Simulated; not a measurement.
# Band gap of SbAs (honeycomb multilayer) from density functionals to GW, part 2 of 2

Wanted: a ladder of band gaps for SbAs (honeycomb multilayer), from density functionals to G0W0.

Density functionals, hybrids and G0W0, plane waves, PAW. Known limits of the many-body steps: finite bands, screening cutoff and k mesh; no spin-orbit coupling in G0W0; screening cutoff under 40 eV in some runs.

So far. Step 2 (PBE on the 6×6×1 mesh): Over mesh and path the gap is 1.051 eV, from k = Γ to k = (0.000, 0.333, 0.000). The least direct gap found is 1.477 eV, at k = (0.250, 0.000, 0.000). The program's warnings for this run: xc potential rough in thin density. Step 3 (PBE+SOC on the 6×6×1 mesh): Over mesh and listed points the gap is 0.858 eV, from k = Γ to k = (0.000, 0.333, 0.000). The least direct gap found is 1.359 eV, at k = Γ.

## Step 4: HSE06 on the 6×6×1 mesh

HSE06 mixes in a quarter of exact exchange at short range.

This step: DFT, HSE06, plane waves, PAW; PAW set soft_1.

input.yaml reads:

```yaml
crystal:
  lattice:
    - [3.8319398262, 0.0, 0.0]
    - [-1.9159699131, 3.3185572352, 0.0]
    - [0.0, 0.0, 37.0]
  atoms:
    - { symbol: As, position: [0.3333333333, 0.6666666667, 0.4474723202] }
    - { symbol: Sb, position: [0.6666666667, 0.3333333333, 0.4064877876] }
    - { symbol: As, position: [0.6666666667, 0.3333333333, 0.5935122124] }
    - { symbol: Sb, position: [0.3333333333, 0.6666666667, 0.5525328029] }
  periodic: [true, true, false]
kpoints:
  mp_grid: { grid: [6, 6, 1] }
  band_path:
    path:
      - [0.0, 0.0, 0.0]
      - [0.5, 0.0, 0.0]
      - [0.3333333333, 0.3333333333, 0.0]
      - [0.0, 0.3333333333, 0.0]
      - [0.25, 0.0, 0.0]
    npoints: 1
hamiltonian:
  xc: hse06
  pseudopotentials: { kind: paw, paw: { folder: soft_1 } }
scf:
  occupations: { method: fixed }
  n_extra_bands: 5
output:
  eigenvalues: true
```

Run with:

```console
$ dft run input.yaml --threads 4 --pin off --max-ram 17510MiB --backend cpu --events-out ev --progress --plain --runs-dir out
```

Numbers of over 12 decimals in the logs are rounded to 6 here.

The program printed:

```text
[...]
davidson cushion auto → on  (no smearing: the cushion is to keep the highest requested band from converging to the state above it; pin scf.eigensolver.cushion to override)
Crystal: 4 atoms, lattice volume = 470.511 Å³
Basis set: ecut = 420 eV, 9147 PW (Γ)
Bands: 35, of which v1, the nominal top of the filled ones, is band 30 counted from 1 (29 counted from 0)
Symmetry: 6 space group operations
[...]
k-points: 7 of 36 (time reversal used)
[...]
k-point 0: bands = [... 26 lower, -5.6206, -5.5498, -5.3605, -5.3605, -3.1520, -2.6115, -1.5869, -1.5869, ... 1 higher]
  k-point 1: bands = [... 26 lower, -6.6082, -6.2573, -5.9984, -5.4501, -2.9333, -2.5513, -1.2480, -1.0502, ... 1 higher]
  k-point 2: bands = [... 26 lower, -7.1390, -6.8812, -6.7734, -6.0202, -3.8064, -3.1692, -1.6397, -0.9371, ... 1 higher]
  k-point 6: bands = [... 26 lower, -8.1689, -7.7101, -7.5061, -7.0926, -3.6015, -3.0325, -1.3520, -1.2292, ... 1 higher]
  the weakly bound empty levels are not read free of the cell's end (exact_exchange)
[key lines of the parts left out:]
Free energy (F): -22691.917551 eV
Fermi energy:    -5.360469 eV
```

Elapsed: 4.8 min, on 4 threads of Arm Neoverse N1, shared host; peak memory 7.5 GiB; 18 min of CPU time.

This step gave:

```
gap                             : 1.554 eV
valence top at                  : Γ
conduction bottom at            : k = (0.000, 0.333, 0.000)
least direct gap                : 2.023 eV
ionisation potential (top face) : 5.663 eV
electron affinity (top face)    : 4.109 eV
exact-exchange fraction         : 0.25
```

Over mesh and listed points the gap is 1.554 eV, from k = Γ to k = (0.000, 0.333, 0.000). The least direct gap found is 2.023 eV, at k = (0.250, 0.000, 0.000). HSE06 against PBE: 1.554 − 1.051 = +0.503 eV, with the same mesh, files and cutoff, and both edges at the same k points. The program's warnings for this run: metallic iterate.

## Step 5: G0W0@PBE, 6×6×1 mesh, 559 empty bands, screening to 65 eV, PAW set soft_1 files

G0W0 replaces the xc potential by a self-energy built once from the orbitals of the start. Levels are corrected in the window of bands that the input names, at points of the mesh.

This step: G0W0 on PBE, plane waves, PAW; PAW set soft_1.

Changes to input.yaml since step 4:

```diff
@@ -13,12 +13,4 @@
   mp_grid: { grid: [6, 6, 1] }
-  band_path:
-    path:
-      - [0.0, 0.0, 0.0]
-      - [0.5, 0.0, 0.0]
-      - [0.3333333333, 0.3333333333, 0.0]
-      - [0.0, 0.3333333333, 0.0]
-      - [0.25, 0.0, 0.0]
-    npoints: 1
 hamiltonian:
-  xc: hse06
+  xc: pbe
   pseudopotentials: { kind: paw, paw: { folder: soft_1 } }
@@ -26,4 +18,8 @@
   occupations: { method: fixed }
-  n_extra_bands: 5
-output:
-  eigenvalues: true
+  convergence: { dr2_threshold: 1.0e-10 }
+gw:
+  n_empty_bands: 559
+  ecut_chi: 65.0
+  qp_bands: [v2, c2]
+  qp_kpoints: band_edges
+  screening: { model: contour_deformation }
```

The program printed:

```text
[...]
Crystal: 4 atoms, lattice volume = 470.511 Å³
Basis set: ecut = 420 eV, 9147 PW (Γ)
Bands: 36, of which v1, the nominal top of the filled ones, is band 30 counted from 1 (29 counted from 0)
Symmetry: 6 space group operations
[...]
k-points: 7 of 36 (time reversal used)
[...]
1    32     -2.7900    -8.7585    -3.4098   -12.5695  0.7345    -2.3831    -2.3887  root
[...]
6    29     -6.9029   -14.9523     1.7399   -12.7367  0.6937    -7.3855    -7.3786  root
     6    30     -6.5619   -14.9830     1.5490   -12.9947  0.7047    -7.0083    -7.0012  root
     6    31     -3.7079    -7.1414    -3.0446   -10.4093  0.7411    -3.4832    -3.4845  root
     6    32     -3.1988    -7.5360    -3.2071   -11.0259  0.7322    -2.9132    -2.9159  root
[key lines of the parts left out:]
SCF converged after 15 iterations
Free energy (F): -22681.185622 eV
Fermi energy:    -4.972510 eV
```

Run time: 17 min. Hardware: 4 threads; peak memory 7.1 GiB.

This step gave:

* bands summed: 589
* plane waves in the screening matrix: 595
* G0W0 gap over the corrected points: 1.624 eV
* k of the valence top: 0, 0, 0
* k of the conduction bottom: 0, 0.3333, 0
* starting gap on the mesh: 1.051 eV
* Z at the valence top: 0.7301
* Z at the conduction bottom: 0.7465
* least direct G0W0 gap over the corrected points: 2.319 eV

Over 6 of 7 irreducible mesh points the G0W0 gap is 1.624 eV, from k = Γ to k = (0.000, 0.333, 0.000). The PBE gap of this run on the mesh is 1.051 eV. The two states that bound the G0W0 gap lie that far apart at the start, so the correction of the gap is 1.624 − 1.051 = +0.573 eV. The program's warnings for this run: metallic iterate.

## Step 6: All levels together

Each gap is the least one over the points named; times are wall times on shared hosts, not benchmarks. A G0W0 time includes the run's own self-consistent start. Runs with listed points see these and the mesh alone, so an edge that moves elsewhere is missed. Rows marked * are further runs, not shown as steps, whose inputs differ from the G0W0 step on the same start in the columns given; solver thresholds can differ too.

```tsv
level	mesh	files, cutoff	bands summed, screening	points	gap (eV)	valence top	conduction bottom	least direct gap (eV)	time
PBE	6×6×1	soft_1 PAW, 420 eV	-	mesh and path	1.051	Γ	(0.000, 0.333, 0.000)	1.477	17 s
PBE+SOC	6×6×1	soft_1 PAW, 420 eV	-	mesh and listed points	0.858	Γ	(0.000, 0.333, 0.000)	1.359	53 s
HSE06	6×6×1	soft_1 PAW, 420 eV	-	mesh and listed points	1.554	Γ	(0.000, 0.333, 0.000)	2.023	4.8 min
G0W0@PBE*	6×6×1	soft_1 PAW, 420 eV	260, 36 eV	6 of 7 irreducible mesh points	1.455	Γ	(0.000, 0.333, 0.000)	2.209	3.4 min
G0W0@PBE	6×6×1	soft_1 PAW, 420 eV	589, 65 eV	6 of 7 irreducible mesh points	1.624	Γ	(0.000, 0.333, 0.000)	2.319	17 min
```

## Step 7: What came out

```yaml
pbe_over_mesh_and_path: 1.051 eV
pbe_soc_over_mesh_and_listed_points: 0.858 eV
hse06_over_mesh_and_listed_points: 1.554 eV
g0w0_pbe_589_bands_6x6x1_over_6_of_7_irreducible_mesh_points: 1.624 eV
known_limits: finite bands, screening cutoff and k mesh; no spin-orbit coupling in G0W0; screening cutoff under 40 eV in some runs
```

The rows run from 0.858 eV (PBE+SOC) to 1.624 eV (G0W0@PBE (589 bands, 6×6×1)). They differ in bands and screening cutoff of G0W0 and the points over which the gap was sought as well as in level, so only pairs that share these are like for like. PBE+SOC against PBE: 0.858 − 1.051 = −0.193 eV, with the same mesh, set of files (read in its fully relativistic form for the spin-orbit run) and cutoff, and both edges at the same k points. The spin-orbit run sees mesh and listed points alone, so its gap is an upper bound: the coupling can move an edge off these points, the more so as this crystal has no centre of inversion, and the change over the zone, its sign included where it is small, is not known. HSE06 against PBE: 1.554 − 1.051 = +0.503 eV, with the same mesh, files and cutoff, and both edges at the same k points. G0W0@PBE (589 bands, 6×6×1) moves the gap of its own start on the mesh by 1.624 − 1.051 = +0.573 eV, between the same two levels. Both edges that PBE shows over mesh and path lie at k points where levels were corrected. Levels at other points were not corrected, so a lower G0W0 gap elsewhere in the zone is not ruled out. What spin-orbit coupling does to the G0W0 levels was not computed, so no sum with the G0W0 gap is formed. For G0W0@PBE: from 260 bands and 36 eV to 589 bands and 65 eV the gap moves by 1.624 − 1.455 = +0.169 eV; bands and screening cutoff rise together, so their parts are not told apart. Two runs can't test a law of convergence, so the limit is not known. For G0W0@PBE (589 bands, 6×6×1): the program's warnings for this run: metallic iterate. For the further run with 260 bands on the 6×6×1 mesh, the program warns: metallic iterate. The G0W0 runs are scalar-relativistic. No pair of G0W0 runs that differ in the mesh alone is shown (6×6×1 is a supercell whose nearest images lie 23 Å apart), so the error from the mesh is not known here. G0W0 is shown with one set of atomic data (soft_1 PAW), so the error from the files is not known here. A screening cutoff under 40 eV is crude: G0W0@PBE with 260 bands at 36 eV.

[Paths, hosts, dates, memory and timing lines, banners, echoed tables and standing remarks are left out of the program output.]

[Logs are printed without paths, hosts, clocks, repeated set-up lines and the standing remarks that a program may print on its own settings, such as how far it seeks lower states.]

[Runs of the session that timed out or met a known fault of the program may be left out.]

[Cells called generated may have been cut or substituted from an entry of the Crystallography Open Database or the Materials Project.]

[Hosts, paths, dates, database ids (printed as entryN), source tags and the programs' standing remarks are cut or masked in the printed files.]
